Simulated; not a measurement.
# Sr on Pt(100): change of the work function, part 2 of 2

Aim: the work function of Pt(100) at several coverages of Sr (hollow site), and the dipole that each adsorbate carries.

Plane-wave DFT, PBE-D3(BJ), built-in PAW (the session's first sound run).

So far, work function, upper face (eV): step 2 (the clean slab) 5.63; step 3 (37 atoms, coverage 0.111 ML, cell 3x3) 2.83; step 4 (17 atoms, coverage 0.25 ML, cell 2x2) 1.76; step 5 (18 atoms, coverage 0.5 ML, cell 2x2) 2.74.

## Step 6: Work function against coverage

This step: plane-wave DFT, PBE-D3(BJ), built-in PAW; work function against coverage.

The runs are now put side by side.

Numbers from this step:

| Property | Result |
| --- | --- |
| work function of the clean face | 5.631 eV |
| largest change of the work function | -3.869 eV |

The work function of the covered face by coverage:

| coverage (adsorbates/nm²) | work function of the covered face (eV) |
| --- | --- |
| 0.00 | 5.63 |
| 1.45 | 2.83 |
| 3.25 | 1.76 |
| 6.51 | 2.74 |

The dipole per adsorbate comes from the change of the cell's dipole. Coverage, by row:

| coverage (1/nm²) | coverage (ML) | work function (eV) | change (eV) | dipole per adsorbate, positive end outwards (debye) | mean height of the added atoms over the highest substrate atom (Å) |
| --- | --- | --- | --- | --- | --- |
| 1.446 | 0.1111 | 2.833 | -2.797 | 5.176 | 2.206 |
| 3.254 | 0.25 | 1.762 | -3.869 | 3.169 | 2.174 |
| 6.508 | 0.5 | 2.744 | -2.887 | 1.183 | 2.238 |

## Step 7: The 0.25 ML cell at another level of theory, cutoff 420 eV, functional PBEsol

This step: plane-wave DFT, PBEsol, built-in PAW.

System of this step: Sr/Pt(100). The cell holds 17 atoms: 16 Pt and 1 Sr. Cell: a = 5.544 Å, b = 5.544 Å, c = 26.733 Å, α = 90.0°, β = 90.0°, γ = 90.0°. Vacuum lies along c.

The geometry is kept and the functional is PBEsol; other changes against the main runs: no dispersion term, which doesn't act on the electrons.

File input.yaml:

```yaml
crystal:
  lattice:
    - [5.5437171646, 0.0, 0.0]
    - [0.0, 5.5437171646, 0.0]
    - [0.0, 0.0, 26.7327229735]
  atoms:
    - { symbol: Pt, position: [0.25, 0.25, 0.3366660407] }
    - { symbol: Pt, position: [0.0, 0.0, 0.4099844228] }
    - { symbol: Pt, position: [0.25, 0.25, 0.4847451009] }
    - { symbol: Pt, position: [-0.0038926276, -0.0038926276, 0.5580932487] }
    - { symbol: Pt, position: [0.25, 0.75, 0.3366660407] }
    - { symbol: Pt, position: [0.0, 0.5, 0.4099844228] }
    - { symbol: Pt, position: [0.25, 0.75, 0.4839990604] }
    - { symbol: Pt, position: [-0.0038926276, 0.5038926276, 0.5580932487] }
    - { symbol: Pt, position: [0.75, 0.25, 0.3366660407] }
    - { symbol: Pt, position: [0.5, 0.0, 0.4099844228] }
    - { symbol: Pt, position: [0.75, 0.25, 0.4839990604] }
    - { symbol: Pt, position: [0.5038926276, -0.0038926276, 0.5580932487] }
    - { symbol: Pt, position: [0.75, 0.75, 0.3366660407] }
    - { symbol: Pt, position: [0.5, 0.5, 0.4099844228] }
    - { symbol: Pt, position: [0.75, 0.75, 0.4825766065] }
    - { symbol: Pt, position: [0.5038926276, 0.5038926276, 0.5580932487] }
    - { symbol: Sr, position: [0.25, 0.25, 0.6394230864] }
kpoints:
  mp_grid: { grid: [6, 6, 1] }
hamiltonian:
  xc: pbesol
scf:
  occupations: { method: fermi_dirac, width: 0.1 }
  convergence: { dr2_threshold: 1.0e-08 }
efield:
  axis: 3
  dipole_correction: true
  ramp_position: 0.97
  ramp_width: 0.06
output:
  write_potential: true
  write_density: true
  volumetric_format: npy
```

Run with:

```console
dft run input.yaml --threads 4 --pin off --max-ram 12288MiB --backend cpu --events-out ev --progress --plain --runs-dir out
```

Elapsed: 59 s, on 4 threads of Arm Neoverse V2, shared host; peak memory 3.4 GiB.

Numbers from this step:

```
energy at zero smearing        : -201627.6869 eV
work function, upper face      : 1.740 eV
work function, lower face      : 5.776 eV
dipole along the normal        : 0.6854 e·Å
step between the vacuum levels : -4.035 eV
```

The work function comes to 1.74 eV, -0.02 eV from the first level.

## Step 8: The 0.25 ML cell at another level of theory, cutoff 500 eV, functional r2SCAN

This step: plane-wave DFT, r2SCAN, built-in PAW.

The geometry is kept and the functional is r2SCAN; other changes against the main runs: cutoff 420 → 500 and no dispersion term, which doesn't act on the electrons.

input.yaml, as its differences from that of step 7:

```diff
@@ -26,3 +26,3 @@
 hamiltonian:
-  xc: pbesol
+  xc: r2scan
 scf:
```

Wall time 2.2 min (4 threads); peak memory 5.4 GiB.

Numbers from this step:

| Quantity | Value |
| --- | --- |
| energy at zero smearing | -204138.9684 eV |
| work function, upper face | 1.709 eV |
| work function, lower face | 5.727 eV |
| dipole along the normal | 0.6825 e·Å |
| step between the vacuum levels | -4.019 eV |

The work function comes to 1.71 eV, -0.05 eV from the first level.

## Step 9: The 0.25 ML cell at another level of theory, cutoff 1142.88 eV, functional PBE

This step: plane-wave DFT, PBE, norm-conserving.

The geometry is kept and the functional is PBE; other changes against the main runs: norm-conserving files, cutoff 420 → 1142.88 and no dispersion term, which doesn't act on the electrons.

input.yaml, as its differences from that of step 8:

```diff
@@ -26,3 +26,4 @@
 hamiltonian:
-  xc: r2scan
+  xc: pbe
+  pseudopotentials: { kind: nc }
 scf:
```

Wall time 4.5 min (4 threads); peak memory 11 GiB.

The work function comes to 1.76 eV, -0.00 eV from the first level.

## Step 10: The 0.25 ML cell at another level of theory, cutoff 420 eV, functional RPBE

This step: plane-wave DFT, RPBE, built-in PAW.

The geometry is kept and the functional is RPBE; other changes against the main runs: no dispersion term, which doesn't act on the electrons.

input.yaml, as its differences from that of step 9:

```diff
@@ -26,4 +26,3 @@
 hamiltonian:
-  xc: pbe
-  pseudopotentials: { kind: nc }
+  xc: rpbe
 scf:
```

It took 60 s on 4 threads; peak memory 3.4 GiB; 3.9 min of CPU time.

The work function comes to 1.66 eV, -0.11 eV from the first level.

## Step 11: Comparing the runs

Times are for 4 threads of Arm Neoverse V2, shared host. The series side by side:

| no. | functional | work function, upper face (eV) | dipole along the normal (e·Å) | time | memory (GiB) |
| --- | --- | --- | --- | --- | --- |
| 1 | pbesol | 1.740 | 0.6854 | 59 s | 3.4 |
| 2 | r2scan | 1.709 | 0.6825 | 2.2 min | 5.4 |
| 3 | pbe | 1.761 | 0.6605 | 4.5 min | 11 |
| 4 | rpbe | 1.656 | 0.6503 | 60 s | 3.4 |

## Step 12: The same run with other settings: crystal.symmetry = {"detect": false}

This step: plane-wave DFT, PBE-D3(BJ), built-in PAW.

System of this step: Sr/Pt(100). The cell holds 18 atoms: 16 Pt and 2 Sr. Its edges and angles: a = 5.544 Å, b = 5.544 Å, c = 26.733 Å, α = 90.0°, β = 90.0°, γ = 90.0°. Vacuum lies along c.

A run with a changed input: it repeats the earlier run at 0.5 ML with crystal.symmetry to detect: false.

File input.yaml:

```yaml
crystal:
  lattice:
    - [5.5437171646, 0.0, 0.0]
    - [0.0, 5.5437171646, 0.0]
    - [0.0, 0.0, 26.7327229735]
  atoms:
    - { symbol: Pt, position: [0.25, 0.25, 0.3366660407] }
    - { symbol: Pt, position: [0.0, 0.0, 0.4099844228] }
    - { symbol: Pt, position: [0.25, 0.25, 0.4833447535] }
    - { symbol: Pt, position: [0.0, 0.0, 0.555970988] }
    - { symbol: Pt, position: [0.25, 0.75, 0.3366660407] }
    - { symbol: Pt, position: [0.0, 0.5, 0.4099844228] }
    - { symbol: Pt, position: [0.25, 0.75, 0.4833447535] }
    - { symbol: Pt, position: [0.0, 0.5, 0.555970988] }
    - { symbol: Pt, position: [0.75, 0.25, 0.3366660407] }
    - { symbol: Pt, position: [0.5, 0.0, 0.4099844228] }
    - { symbol: Pt, position: [0.75, 0.25, 0.4833447535] }
    - { symbol: Pt, position: [0.5, 0.0, 0.555970988] }
    - { symbol: Pt, position: [0.75, 0.75, 0.3366660407] }
    - { symbol: Pt, position: [0.5, 0.5, 0.4099844228] }
    - { symbol: Pt, position: [0.75, 0.75, 0.4833447535] }
    - { symbol: Pt, position: [0.5, 0.5, 0.555970988] }
    - { symbol: Sr, position: [0.25, 0.25, 0.6633339593] }
    - { symbol: Sr, position: [0.75, 0.75, 0.6633339593] }
  symmetry: { detect: false }
kpoints:
  mp_grid: { grid: [6, 6, 1] }
hamiltonian:
  xc: pbe
  dispersion: d3bj
scf:
  occupations: { method: fermi_dirac, width: 0.1 }
  convergence: { dr2_threshold: 1.0e-08 }
efield:
  axis: 3
  dipole_correction: true
  ramp_position: 0.97
  ramp_width: 0.06
relax:
  f_tol: 0.02
  max_steps: 60
  constraints: [{ sites: [0, 1, 4, 5, 8, 9, 12, 13] }]
output:
  bader: true
  dos: { projected: true, e_range: [-8, 4] }
  write_potential: true
  write_density: true
  volumetric_format: npy
```

Wall time 9.8 min (4 threads); peak memory 4.7 GiB; 39 min of CPU time.

Step by step:

| step | energy less that of the first step (eV) | largest force component (eV/Å) |
| --- | --- | --- |
| 1 | 0.0000 | 1.5926 |
| 2 | -0.8482 | 1.3021 |
| 3 | -1.2814 | 0.5887 |
| 4 | -1.3600 | 0.1345 |
| 5 | -1.3640 | 0.0067 |

The atoms that moved most (Å):

| atom | dx | dy | dz | length |
| --- | --- | --- | --- | --- |
| Sr17 | 0.000 | 0.000 | -0.541 | 0.541 |
| Sr18 | 0.000 | 0.000 | -0.541 | 0.541 |
| Pt12 | 0.000 | 0.000 | 0.091 | 0.091 |
| Pt4 | 0.000 | 0.000 | 0.091 | 0.091 |
| Pt16 | 0.000 | 0.000 | 0.091 | 0.091 |
| Pt8 | 0.000 | 0.000 | 0.091 | 0.091 |
| Pt11 | 0.000 | 0.000 | 0.029 | 0.029 |
| Pt7 | 0.000 | 0.000 | 0.029 | 0.029 |

Final coordinates:

```
Pt Sr
1.0
     5.54372    0.00000    0.00000
     0.00000    5.54372    0.00000
     0.00000    0.00000   26.73272
Pt Sr
16 2
Cartesian
  1.3859 1.3859 9.0000
  0.0000 0.0000 10.9600
  1.3858 1.3859 12.9232
  -0.0002 0.0000 14.9533
  1.3859 4.1578 9.0000
  0.0000 2.7719 10.9600
  1.3859 4.1578 12.9502
  -0.0002 2.7719 14.9532
  4.1578 1.3859 9.0000
  2.7719 0.0000 10.9600
  4.1577 1.3859 12.9502
  2.7717 0.0001 14.9535
  4.1578 4.1578 9.0000
  2.7719 2.7719 10.9600
  4.1577 4.1578 12.9232
  2.7717 2.7719 14.9533
  1.3856 1.3861 17.1917
  4.1576 4.1578 17.1918
```

Numbers from this step:

* energy at zero smearing: -207463.9712 eV
* work function, upper face: 2.745 eV
* work function, lower face: 5.649 eV
* dipole along the normal: 0.4933 e·Å
* step between the vacuum levels: -2.905 eV

The density of states has structure finer than the step of the table below, so its rows give means over 0.25 eV, whole bins alone (the curve runs from -8 to 1.98 eV). Peaks (eV: height): -4.960: 44.3, -3.400: 49.5, -3.280: 51.6, -3.070: 65.5, -2.260: 47.1, -2.200: 46.6, -0.030: 49.1.

Density of states against energy, zero at the Fermi level; means over each step:

| energy (eV) | density of states (states/eV a cell) |
| --- | --- |
| -7.75 | 1.62 |
| -7.50 | 3.13 |
| -7.25 | 3.26 |
| -7.00 | 4.38 |
| -6.75 | 9.07 |
| -6.50 | 9.22 |
| -6.25 | 14.0 |
| -6.00 | 18.9 |
| -5.75 | 23.3 |
| -5.50 | 20.3 |
| -5.25 | 18.0 |
| -5.00 | 17.9 |
| -4.75 | 16.7 |
| -4.50 | 21.1 |
| -4.25 | 21.6 |
| -4.00 | 26.4 |
| -3.75 | 21.7 |
| -3.50 | 29.5 |
| -3.25 | 36.3 |
| -3.00 | 30.6 |
| -2.75 | 17.0 |
| -2.50 | 24.2 |
| -2.25 | 36.9 |
| -2.00 | 24.5 |
| -1.75 | 27.7 |
| -1.50 | 26.5 |
| -1.25 | 25.9 |
| -1.00 | 28.7 |
| -0.75 | 29.7 |
| -0.50 | 23.7 |
| -0.25 | 22.0 |
| 0.00 | 30.6 |
| 0.25 | 18.4 |
| 0.50 | 11.6 |
| 0.75 | 10.3 |
| 1.00 | 8.09 |
| 1.25 | 5.62 |
| 1.50 | 7.63 |
| 1.75 | 7.23 |

Projected DOS per atom over height of the atomic layer and energy from the Fermi level. Layers: Pt4 Pt4 Pt4 Pt4 Sr2 from below.

Ten even steps from '_' (0.01 states/eV) to '@' (2.71 states/eV), each cell a mean:
```
__..______
__________
..........
::::::::..
******--..
##++====..
%%++==**__
##--++++__
**--==##__
@@==++%%..
==::::##__
##%%##%%__
==++++**__
==++++++__
--==--==__
--====--__
--****--__
::****::__
__----..__
__::::____
__....____
__________
```
Columns: height of the atomic layer (Å) from 9 to 17.2 (not evenly spaced); rows upwards: energy from the Fermi level (eV) from -7.96 to 1.95.

| quantity | this run | earlier run | difference |
| --- | --- | --- | --- |
| work function, upper face (eV) | 2.745 | 2.744 | 9.0e-4 |
| work function, lower face (eV) | 5.649 | 5.649 | 9.9e-5 |
| dipole along the normal (e·Å) | 0.4933 | 0.4934 | -1.4e-4 |

Nothing in the table moves by 0.01 in its unit (for the dipole 0.5 % and 5e-5 e·Å). The run took 60 SCF cycles against 77.

## Step 13: The same run with other settings

System of this step: Pt(100). The cell holds 4 atoms: 4 Pt. Its edges and angles: a = 2.772 Å, b = 2.772 Å, c = 23.880 Å, α = 90.0°, β = 90.0°, γ = 90.0°. Vacuum lies along c.

An input spoilt on purpose, to show how the run answers: it repeats the earlier run at 0 ML with efield.amplitude to 0 and efield.dipole_correction from true to false, and scf.max_iter set to 75.

File input.yaml:

```yaml
crystal:
  lattice:
    - [2.7718585823, 0.0, 0.0]
    - [0.0, 2.7718585823, 0.0]
    - [0.0, 0.0, 23.88]
  atoms:
    - { symbol: Pt, position: [0.5, 0.5, 0.3768844221] }
    - { symbol: Pt, position: [0.0, 0.0, 0.458961474] }
    - { symbol: Pt, position: [0.5, 0.5, 0.541038526] }
    - { symbol: Pt, position: [0.0, 0.0, 0.6231155779] }
kpoints:
  mp_grid: { grid: [11, 11, 1] }
hamiltonian:
  xc: pbe
  dispersion: d3bj
scf:
  occupations: { method: fermi_dirac, width: 0.1 }
  convergence: { dr2_threshold: 1.0e-08 }
  max_iter: 75
efield:
  axis: 3
  dipole_correction: false
  ramp_position: 0.97
  ramp_width: 0.06
  amplitude: 0
relax:
  f_tol: 0.02
  max_steps: 60
  constraints: [{ sites: [0, 1] }]
output:
  write_potential: true
  write_density: true
  volumetric_format: npy
```

Elapsed: 0.02 s, on 4 threads; peak memory 0.031 GiB.

The program refused the input before any cycle.

The program's message: “Error: invalid value for `efield.amplitude`: is zero with dipole_correction: false — the section would apply nothing; set a non-zero amplitude, enable dipole_correction, or remove the block”

The fault put into the input: a field block that applies nothing.

## Step 14: Results

* work function of the clean face: 5.63 eV
* work function at 0.11 ML: 2.83 eV
* work function at 0.25 ML: 1.76 eV
* work function at 0.5 ML: 2.74 eV
* dipole per adsorbate at 0.11 ML, positive end outwards: 5.18 D

What this shows: Sr lowers the work function of Pt(100) at the lowest coverage, by 2.80 eV: the adsorbate layer has its positive end outwards. The dipole per adsorbate falls from 5.18 to 1.18 D as the layer fills. Neighbouring dipoles depolarise each other, and heights and bonding change with coverage too. The work function passes a minimum near 0.25 ML among the coverages run and rises again. The slab has 4 layers, at the tabulated experimental lattice constant, one starting site was run, and quantum-size effects of a slab this thin can reach one or two tenths of an eV.

[Logs are printed without paths, hosts, clocks, repeated set-up lines and the standing remarks that a program may print on its own settings, such as how far it seeks lower states.]

[Hosts, paths, dates, database ids (printed as entryN), source tags and the programs' standing remarks are cut or masked in the printed files.]

[Maps of the electrostatic potential energy from the program leave out the sawtooth potential of an applied field or a dipole correction, so their vacuum need not be flat; planar profiles and work functions include it.]

[The density of states shown here was stored with 400 of the rows of the run's finer table, so its peaks can read low, often by over a quarter, or be missed, and its means over a window can be off by a tenth or more.]
